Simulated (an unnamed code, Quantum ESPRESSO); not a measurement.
# The work function of Au(110), 7 layers, level by level, part 2 of 6

Aim: the work function of each face of Au(110), 7 layers, and how it moves with functional, pseudopotentials and boundary condition.

Quantum ESPRESSO 7.5; plane-wave DFT, PBE, GBRV ultrasoft pseudopotentials; geometry and cross-check by the unnamed code with PAW datasets.

So far. Step 2 (Geometry from the unnamed code): The relaxation lowers the energy by 16 meV an atom. Held were the atoms numbered 3, 4 and 5; the forces quoted are those on the free ones.

## Step 3: SCF with pw.x

The work function is the vacuum level less the Fermi level, so the run needs a vacuum wide enough for a flat potential.

Level of this step: plane-wave DFT, PBE, GBRV ultrasoft pseudopotentials (Quantum ESPRESSO 7.5).

File scf.in:

```
&control
  prefix = 'scf'
  outdir = './out'
  pseudo_dir = './pseudo'
  calculation = 'scf'
  tprnfor = .true.
/
&system
  ibrav = 0
  nat = 7
  ntyp = 1
  ecutwfc = 40
  ecutrho = 200
  occupations = 'smearing'
  smearing = 'mv'
  degauss = 0.02
/
&electrons
  conv_thr = 1e-07
  mixing_beta = 0.4
  electron_maxstep = 120
  mixing_mode = 'local-TF'
/
ATOMIC_SPECIES
  Au  196.9666  au_pbe_v1.uspp.F.UPF
CELL_PARAMETERS angstrom
  4.08000000000000 0.00000000000000 0.00000000000000
  0.00000000000000 2.88499566720000 0.00000000000000
  0.00000000000000 0.00000000000000 24.65498700170000
ATOMIC_POSITIONS crystal
  Au  0.000000000000 -0.000000000000 0.321057162214
  Au  0.500000000000 0.500000000000 0.375756995972
  Au  0.000000000000 0.000000000000 0.441492654900
  Au  0.500000000000 0.500000000000 0.500000000000
  Au  0.000000000000 0.000000000000 0.558507345100
  Au  0.500000000000 0.500000000000 0.624243002656
  Au  -0.000000000000 0.000000000000 0.678942835830
K_POINTS automatic
  8 8 1 0 0 0
```

Command:

```console
> OMP_NUM_THREADS=1 mpirun -n 4 pw.x -nk 4 -in scf.in > scf.out
```

Output:

```text
Program PWSCF v.7.5 starts
[citation notice left out]

     Parallel version (MPI & OpenMP), running on       4 processor cores
     Number of MPI processes:                 4
     Threads/MPI process:                     1

     MPI processes distributed on     1 nodes
[...]
Current dimensions of program PWSCF are:
     Max number of different atomic species (ntypx) = 10
     Max number of k-points (npk) =  40000
     Max angular momentum in pseudopotentials (lmaxx) =  4
     Message from routine setup:
     using ibrav=0 with symmetry is DISCOURAGED, use correct ibrav instead

     K-points division:     npool     =       4
     Subspace diagonalization in iterative solution of the eigenvalue problem:
     a serial algorithm will be used

     G-vector sticks info
     --------------------
     sticks:   dense  smooth     PW     G-vecs:    dense   smooth      PW
     Sum         675     523    165                93611    66733   11473

     Using Slab Decomposition

     bravais-lattice index     =            0
     lattice parameter (alat)  =       7.7101  a.u.
     unit-cell volume          =    1958.4239 (a.u.)^3
     number of atoms/cell      =            7
     number of atomic types    =            1
     number of electrons       =        77.00
     number of Kohn-Sham states=           47
     kinetic-energy cutoff     =      40.0000  Ry
     charge density cutoff     =     200.0000  Ry
     scf convergence threshold =      1.0E-07
     mixing beta               =       0.4000
     number of iterations used =            8  local-TF  mixing
     Exchange-correlation= SLA  PW   PBE  PBE
                           (   1   4   3   4   0   0   0)

     celldm(1)=   7.710083  celldm(2)=   0.000000  celldm(3)=   0.000000
     celldm(4)=   0.000000  celldm(5)=   0.000000  celldm(6)=   0.000000

     crystal axes: (cart. coord. in units of alat)
               a(1) = (   1.000000   0.000000   0.000000 )
               a(2) = (   0.000000   0.707107   0.000000 )
               a(3) = (   0.000000   0.000000   6.042889 )

     reciprocal axes: (cart. coord. in units 2 pi/alat)
               b(1) = (  1.000000  0.000000  0.000000 )
               b(2) = (  0.000000  1.414214  0.000000 )
               b(3) = (  0.000000  0.000000  0.165484 )

     PseudoPot. # 1 for Au read from file:
     ./pseudo/au_pbe_v1.uspp.F.UPF
     Pseudo is Ultrasoft + core correction, Zval = 11.0
     Generated by new atomic code, or converted to UPF format
     Using radial grid of  985 points,  7 beta functions with:
                l(1) =   0
                l(2) =   0
                l(3) =   1
                l(4) =   1
                l(5) =   2
                l(6) =   2
                l(7) =   3
     Q(r) pseudized with  6 coefficients,  rinner =    1.900   1.900   1.900
                                                       1.900   1.900   1.900
                                                       1.900

     atomic species   valence    mass     pseudopotential
     Au               11.00   196.96660     Au( 1.00)

      8 Sym. Ops., with inversion, found

   Cartesian axes

     site n.     atom                  positions (alat units)
         1        Au     tau(   1) = (   0.0000000   0.0000000   1.9401128  )
         2        Au     tau(   2) = (   0.5000000   0.3535534   2.2706578  )
         3        Au     tau(   3) = (   0.0000000   0.0000000   2.6678911  )
         4        Au     tau(   4) = (   0.5000000   0.3535534   3.0214445  )
         5        Au     tau(   5) = (   0.0000000   0.0000000   3.3749979  )
         6        Au     tau(   6) = (   0.5000000   0.3535534   3.7722312  )
         7        Au     tau(   7) = (   0.0000000   0.0000000   4.1027762  )

     number of k points=    25  Marzari-Vanderbilt smearing, width (Ry)=  0.0200
                       cart. coord. in units 2pi/alat
        k(    1) = (   0.0000000   0.0000000   0.0000000), wk =   0.0312500
        k(    2) = (   0.0000000   0.1767767   0.0000000), wk =   0.0625000
        k(    3) = (   0.0000000   0.3535534   0.0000000), wk =   0.0625000
        k(    4) = (   0.0000000   0.5303301   0.0000000), wk =   0.0625000
        k(    5) = (   0.0000000  -0.7071068   0.0000000), wk =   0.0312500
        k(    6) = (   0.1250000   0.0000000   0.0000000), wk =   0.0625000
        k(    7) = (   0.1250000   0.1767767   0.0000000), wk =   0.1250000
        k(    8) = (   0.1250000   0.3535534   0.0000000), wk =   0.1250000
        k(    9) = (   0.1250000   0.5303301   0.0000000), wk =   0.1250000
        k(   10) = (   0.1250000  -0.7071068   0.0000000), wk =   0.0625000
[...]
k(   25) = (  -0.5000000  -0.7071068   0.0000000), wk =   0.0312500

     Dense  grid:    93611 G-vectors     FFT dimensions: (  36,  25, 216)

     Smooth grid:    66733 G-vectors     FFT dimensions: (  32,  24, 192)

     Check: negative core charge=   -0.000006

     Initial potential from superposition of free atoms

     starting charge      76.9991, renormalised to      77.0000

     negative rho (up, down):  6.936E-05 0.000E+00
     Starting wfcs are   63 randomized atomic wfcs

     Self-consistent Calculation

     iteration #  1     ecut=    40.00 Ry     beta= 0.40
     Davidson diagonalization with overlap
     ethr =  1.00E-02,  avg # of iterations =  4.2

     Threshold (ethr) on eigenvalues was too large:
     Diagonalizing with lowered threshold

     Davidson diagonalization with overlap
     ethr =  5.36E-04,  avg # of iterations =  2.9

     negative rho (up, down):  2.165E-03 0.000E+00

     total energy              =    -804.83515359 Ry
     estimated scf accuracy    <       0.45687174 Ry

     iteration #  2     ecut=    40.00 Ry     beta= 0.40
[...]
negative rho (up, down):  5.636E-03 0.000E+00

[...]
total energy              =    -804.78384567 Ry
     estimated scf accuracy    <       0.15136681 Ry

     iteration #  3     ecut=    40.00 Ry     beta= 0.40
[...]
negative rho (up, down):  5.356E-03 0.000E+00

[...]
total energy              =    -804.81516401 Ry
     estimated scf accuracy    <       0.00321667 Ry

     iteration #  4     ecut=    40.00 Ry     beta= 0.40
[...]
negative rho (up, down):  5.241E-03 0.000E+00

[...]
total energy              =    -804.81572480 Ry
     estimated scf accuracy    <       0.00123899 Ry

     iteration #  5     ecut=    40.00 Ry     beta= 0.40
[...]
negative rho (up, down):  4.970E-03 0.000E+00

[...]
total energy              =    -804.81580829 Ry
     estimated scf accuracy    <       0.00039135 Ry

     iteration #  6     ecut=    40.00 Ry     beta= 0.40
[...]
negative rho (up, down):  4.196E-03 0.000E+00

[...]
total energy              =    -804.81582766 Ry
     estimated scf accuracy    <       0.00022204 Ry

     iteration #  7     ecut=    40.00 Ry     beta= 0.40
[...]
negative rho (up, down):  2.411E-03 0.000E+00

[...]
total energy              =    -804.81579477 Ry
     estimated scf accuracy    <       0.00008393 Ry

     iteration #  8     ecut=    40.00 Ry     beta= 0.40
[...]
negative rho (up, down):  2.029E-03 0.000E+00

[...]
total energy              =    -804.81581613 Ry
     estimated scf accuracy    <       0.00030675 Ry

     iteration #  9     ecut=    40.00 Ry     beta= 0.40
[...]
negative rho (up, down):  5.763E-04 0.000E+00

[...]
total energy              =    -804.81575948 Ry
     estimated scf accuracy    <       0.00011141 Ry

     iteration # 10     ecut=    40.00 Ry     beta= 0.40
[...]
negative rho (up, down):  2.064E-04 0.000E+00

[...]
total energy              =    -804.81579485 Ry
     estimated scf accuracy    <       0.00000875 Ry

     iteration # 11     ecut=    40.00 Ry     beta= 0.40
[...]
negative rho (up, down):  1.666E-04 0.000E+00

[...]
total energy              =    -804.81579579 Ry
     estimated scf accuracy    <       0.00001852 Ry

     iteration # 12     ecut=    40.00 Ry     beta= 0.40
[...]
negative rho (up, down):  1.433E-04 0.000E+00

[...]
total energy              =    -804.81578758 Ry
     estimated scf accuracy    <       0.00001409 Ry

     iteration # 13     ecut=    40.00 Ry     beta= 0.40
[...]
negative rho (up, down):  1.319E-04 0.000E+00

[...]
total energy              =    -804.81579143 Ry
     estimated scf accuracy    <       0.00000019 Ry

     iteration # 14     ecut=    40.00 Ry     beta= 0.40
[...]
negative rho (up, down):  1.269E-04 0.000E+00

[...]
total energy              =    -804.81579151 Ry
     estimated scf accuracy    <       0.00000013 Ry

     iteration # 15     ecut=    40.00 Ry     beta= 0.40
[...]
negative rho (up, down):  1.084E-04 0.000E+00

[...]
End of self-consistent calculation

          k = 0.0000 0.0000 0.0000 (  8449 PWs)   bands (ev):

    -5.6972  -4.5954  -3.4746  -3.1629  -2.7445  -2.7135  -2.3977  -2.3602
    -1.7670  -1.5461  -1.4479  -1.1863  -1.1735  -1.0560  -0.9363  -0.8733
    -0.8605  -0.4901  -0.4471  -0.4428  -0.3215  -0.1384  -0.0586   0.0238
     0.2814   0.4234   0.5065   0.5397   0.5433   0.7458   0.7783   1.1731
     1.2300   1.3253   1.4114   1.4568   1.7404   1.8458   2.1455   3.5122
     5.6274   5.7406   7.2143   7.5627   7.8268   7.9472   9.0378

          k = 0.0000 0.1768 0.0000 (  8421 PWs)   bands (ev):

    -5.3396  -4.2584  -3.1906  -2.8794  -2.5913  -2.4037  -2.1741  -2.0586
    -1.8336  -1.6873  -1.5323  -1.3186  -1.2984  -1.2576  -1.1891  -0.8567
    -0.8159  -0.7756  -0.5585  -0.3766  -0.2213  -0.1723   0.0376   0.1963
     0.3166   0.4026   0.4283   0.5306   0.5476   0.8059   0.8300   0.9511
     1.2378   1.2606   1.3493   1.4376   1.6111   1.8497   2.3171   3.8754
     6.0861   6.5971   7.5225   8.0998   8.1804   8.2192   9.0164

          k = 0.0000 0.3536 0.0000 (  8395 PWs)   bands (ev):

    -4.3733  -3.4687  -2.8909  -2.4225  -2.3621  -2.3495  -2.2000  -2.0347
    -1.7433  -1.7047  -1.6907  -1.6710  -1.2888  -1.2779  -1.0430  -0.8148
    -0.5417  -0.4843  -0.4225  -0.2475  -0.2418  -0.1711   0.1165   0.2433
     0.2877   0.4253   0.4798   0.4925   0.7813   0.9212   0.9983   1.0409
     1.1920   1.2826   1.3808   1.4819   1.7334   1.8298   2.8145   4.7944
     6.9525   7.7715   8.4479   8.6638   8.7554   9.2169   9.4934

          k = 0.0000 0.5303 0.0000 (  8317 PWs)   bands (ev):

    -3.2418  -3.0052  -2.9909  -2.7617  -2.6247  -2.5784  -2.1744  -2.1496
    -2.0515  -1.7594  -1.7310  -1.5518  -1.4692  -1.3618  -1.0295  -0.7408
    -0.6582  -0.2546  -0.0700   0.1253   0.2740   0.3702   0.4327   0.7838
     0.8539   0.8747   1.0767   1.0910   1.1460   1.2539   1.3655   1.4597
     1.4849   1.5823   1.7627   1.7864   1.7940   1.8791   3.7741   5.6405
     6.0322   6.5731   7.8088   8.0077   9.8103   9.9750  10.3076

          k = 0.0000-0.7071 0.0000 (  8254 PWs)   bands (ev):

    -3.2248  -3.0421  -2.9151  -2.7839  -2.5642  -2.4588  -2.3362  -2.1931
    -2.1009  -1.9476  -1.7626  -1.5370  -1.5114  -1.2937  -1.2285  -0.8368
    -0.5443  -0.3647  -0.0192   0.4196   0.4455   0.6387   0.7567   0.8715
     1.0110   1.0198   1.0428   1.2862   1.3502   1.4684   1.4849   1.5013
     1.7150   1.7905   1.8316   3.3967   3.4509   3.8042   3.8527   4.1656
     4.5504   5.0280   7.2539   7.6802  10.0344  10.6077  11.1472

          k = 0.1250 0.0000 0.0000 (  8445 PWs)   bands (ev):

    -5.5264  -4.4705  -3.4829  -3.1110  -2.7319  -2.6944  -2.5219  -2.3793
    -1.7650  -1.3694  -1.3189  -1.3076  -1.2132  -1.0084  -0.8391  -0.7699
    -0.6744  -0.5089  -0.4130  -0.4036  -0.3884  -0.3560  -0.1137   0.2432
     0.2960   0.3056   0.3413   0.5378   0.6022   0.7154   0.8910   1.0827
     1.2179   1.3323   1.3805   1.4804   1.7597   1.7677   2.1884   3.6284
     4.4623   5.6774   6.4306   7.4015   7.9371   8.0820   8.2042

[...]
the Fermi energy is     3.4828 ev

!    total energy              =    -804.81579154 Ry
     estimated scf accuracy    <          9.4E-09 Ry
     smearing contrib. (-TS)   =      -0.00076518 Ry
     internal energy E=F+TS    =    -804.81502636 Ry

     The total energy is F=E-TS. E is the sum of the following terms:
     one-electron contribution =   -4547.04160593 Ry
     hartree contribution      =    2336.48734135 Ry
     xc contribution           =    -435.55855534 Ry
     ewald contribution        =    1841.29779355 Ry

     convergence has been achieved in  15 iterations

     negative rho (up, down):  1.084E-04 0.000E+00

     Forces acting on atoms (cartesian axes, Ry/au):

     atom    1 type  1   force =     0.00000000    0.00000000    0.00011505
     atom    2 type  1   force =     0.00000000    0.00000000    0.00012132
     atom    3 type  1   force =     0.00000000    0.00000000   -0.01378328
     atom    4 type  1   force =     0.00000000    0.00000000    0.00000000
     atom    5 type  1   force =     0.00000000    0.00000000    0.01378328
     atom    6 type  1   force =     0.00000000    0.00000000   -0.00012132
     atom    7 type  1   force =     0.00000000    0.00000000   -0.00011505

     Total force =     0.019494     Total SCF correction =     0.000339

[...]
=------------------------------------------------------------------------------=
   JOB DONE.
=------------------------------------------------------------------------------=
```

Numbers from this step:

```
free energy  : -10950.0767 eV
Fermi energy : 3.483 eV
```

The run needed 15 iterations to bring the estimated error under 1e-07 Ry; the largest force on any atom, held or free, is 0.35 eV/Å.

## Step 4: Potential by pp.x

plot_num = 11 writes the bare and Hartree potential. It leaves out exchange and correlation, which fade slowly, so it flattens close to the surface.

File pot.in:

```
&inputpp
  prefix = 'scf'
  outdir = './out'
  filplot = 'pot.dat'
  plot_num = 11
/
```

Command:

```console
> OMP_NUM_THREADS=1 mpirun -n 4 pp.x -in pot.in > pot.out
```

Output:

```text
[banner, memory and clock lines left out]
Program POST-PROC v.7.5 starts

          URL

     ./out/scf.save/

     IMPORTANT: XC functional enforced from input :
     Exchange-correlation= PBE
                           (   1   4   3   4   0   0   0)
     Any further DFT definition will be discarded
     Please, verify this is what you really want

     Check: negative core charge=   -0.000006

     negative rho (up, down):  1.084E-04 0.000E+00

     Calling punch_plot, plot_num =  11
     Writing data to file  pot.dat
     Message from routine chdens:
     namelist plot not found or invalid, exiting
```

Numbers from this step:

```
work function of the upper face                                       : 4.913 eV
slope of the potential above                                          : 1.18e-4 eV/Å
upper vacuum line continued to the top atoms, over the Fermi level    : 4.912 eV
work function of the lower face                                       : 4.913 eV
slope of the potential below                                          : -7.84e-5 eV/Å
lower vacuum line continued to the bottom atoms, over the Fermi level : 4.913 eV
```

The potential energy, planar mean oscillates, so the rows of the table below give means over windows of 1.48 Å about each position, cut where the curve ends. Its maxima inside the range that stand out by 2 % of the span (Å: eV): 9.4: -0.347, 10.8: -0.273, 12.3: -0.530, 13.8: -0.273, 15.3: -0.347. Its minima: 8.6: -3.04, 10.0: -2.20, 11.6: -3.06, 13.0: -3.06, 14.6: -2.20, 16.1: -3.04.

Electrostatic potential energy of an electron; zero at the Fermi level. Potential energy, planar mean against z; means over each step:

z (Å), potential energy, planar mean (eV) and a bar from the least value:
```
     0.74       4.91 ##############################
     2.22       4.91 ##############################
     3.70       4.91 ##############################
     5.18       4.87 ##############################
     6.66       3.15 ######################
     8.14      -1.19 ###
     9.62      -1.37 ##
    11.10      -1.60 #
    12.58      -1.84 
    14.06      -1.33 ##
    15.54      -1.62 #
    17.02       0.20 #########
    18.50       4.35 ############################
    19.98       4.90 ##############################
    21.46       4.91 ##############################
    22.94       4.91 ##############################
    24.42       4.91 ##############################
```

Electrostatic potential energy in the ca plane at fractional y = 0.000, with atoms of Au within 0.2 Å of it. With pseudopotentials it is smooth inside the atoms' cores, unlike the true potential.

Values in eV, 6 rows by 16 columns, each cell a mean:
```
 3.9 -3.8 -1.5 -2.2 -4.4 -2.2 -2.7 -4.7 -2.7 -1.6 -4.0 -2.4 -0.2  4.6  4.9  4.9
 4.5  1.1 -2.6  1.2  0.0 -3.0  1.0 -0.7 -2.7  1.6 -0.5 -2.1  3.3  4.8  4.9  4.9
 4.9  4.4  3.2  0.8  2.1  2.9  0.8  1.8  3.1  1.0  1.8  3.9  4.7  4.9  4.9  4.9
 4.8  4.0  2.5  1.2  2.0  2.2  1.1  1.6  2.3  1.4  1.7  3.0  4.5  4.9  4.9  4.9
 4.4 -0.9 -5.1  0.4 -1.9 -5.5  0.1 -2.7 -5.3  0.9 -2.4 -4.7  2.3  4.7  4.9  4.9
 3.8 -3.8  1.7 -2.9 -4.2  1.1 -3.5 -4.2  0.2 -2.5 -3.3  0.3 -0.9  4.6  4.9  4.9
```
Columns run along c (16.0 Å, from fractional 0.23 to 0.88 of the cell; values clipped at the 3rd and 97th percentile), rows up along a (4.1 Å). Atoms in or near the plane, at fractional coordinates: Au at (0.32, 0.00), Au at (0.44, 0.00), Au at (0.56, 0.00), Au at (0.68, 0.00).

The vacuum is flat to 0.1 meV/Å, so its level is well defined. Inside the slab the curve depends on the local part of the pseudopotentials; only the vacuum level has a meaning of its own.

## Step 5: Planar and running averages

average.x takes the planar mean and smooths it over a window of one repeat.

File avg.in:

```
1
pot.dat
1.0
684
3
2.7259258409
```

Command:

```console
> OMP_NUM_THREADS=1 average.x < avg.in > avg.out
```

Output:

```text
[banner, memory and clock lines left out]
Program AVERAGE v.7.5 starts

          URL

     Reading header from file  pot.dat
     Reading data from file  pot.dat
     Output written to file avg.dat

[...]
```

This step gave:

| Item | Value |
| --- | --- |
| average.x's running mean inside the slab, on the run's own zero | 1.878 eV |
| mean potential by an exact Fourier window inside the slab, on the run's own zero | 1.877 eV |

The potential energy (planar mean) oscillates, so the rows of the table below give means over windows of 1.51 Å about each position, cut where the curve ends. Its maxima inside the range that stand out by 2 % of the span (Å: eV): 9.3: -0.326, 10.8: -0.273, 12.3: -0.530, 13.8: -0.273, 15.4: -0.326. Its minima: 8.6: -3.06, 10.1: -2.20, 11.6: -3.07, 13.0: -3.06, 14.6: -2.20, 16.0: -3.07.

Electrostatic potential energy of an electron; zero at the Fermi level; window 1.4425 Å. Potential energy against z; means over each step:

| z (Å) | planar mean (eV) | running mean (eV) |
| --- | --- | --- |
| 0.76 | 4.91 | 4.91 |
| 2.27 | 4.91 | 4.91 |
| 3.78 | 4.91 | 4.91 |
| 5.29 | 4.86 | 4.82 |
| 6.80 | 2.74 | 2.70 |
| 8.31 | -1.39 | -1.12 |
| 9.82 | -1.33 | -1.39 |
| 11.33 | -1.68 | -1.64 |
| 12.84 | -1.78 | -1.78 |
| 14.35 | -1.30 | -1.36 |
| 15.86 | -1.62 | -1.51 |
| 17.37 | 1.32 | 1.25 |
| 18.88 | 4.71 | 4.56 |
| 20.39 | 4.91 | 4.91 |
| 21.90 | 4.91 | 4.91 |
| 23.41 | 4.91 | 4.91 |

Where the running mean is not flat inside, average.x's window, rounded to the grid, doesn't match the spacings there.

(Part 2 of 6 ends here.)

[Logs are printed without paths, hosts, clocks, repeated set-up lines and the standing remarks that a program may print on its own settings, such as how far it seeks lower states.]

[Hosts, paths, dates, database ids (printed as entryN), source tags and the programs' standing remarks are cut or masked in the printed files.]

[Maps of the electrostatic potential energy from the unnamed code leave out the sawtooth potential of an applied field or a dipole correction, so their vacuum need not be flat; planar profiles and work functions include it.]
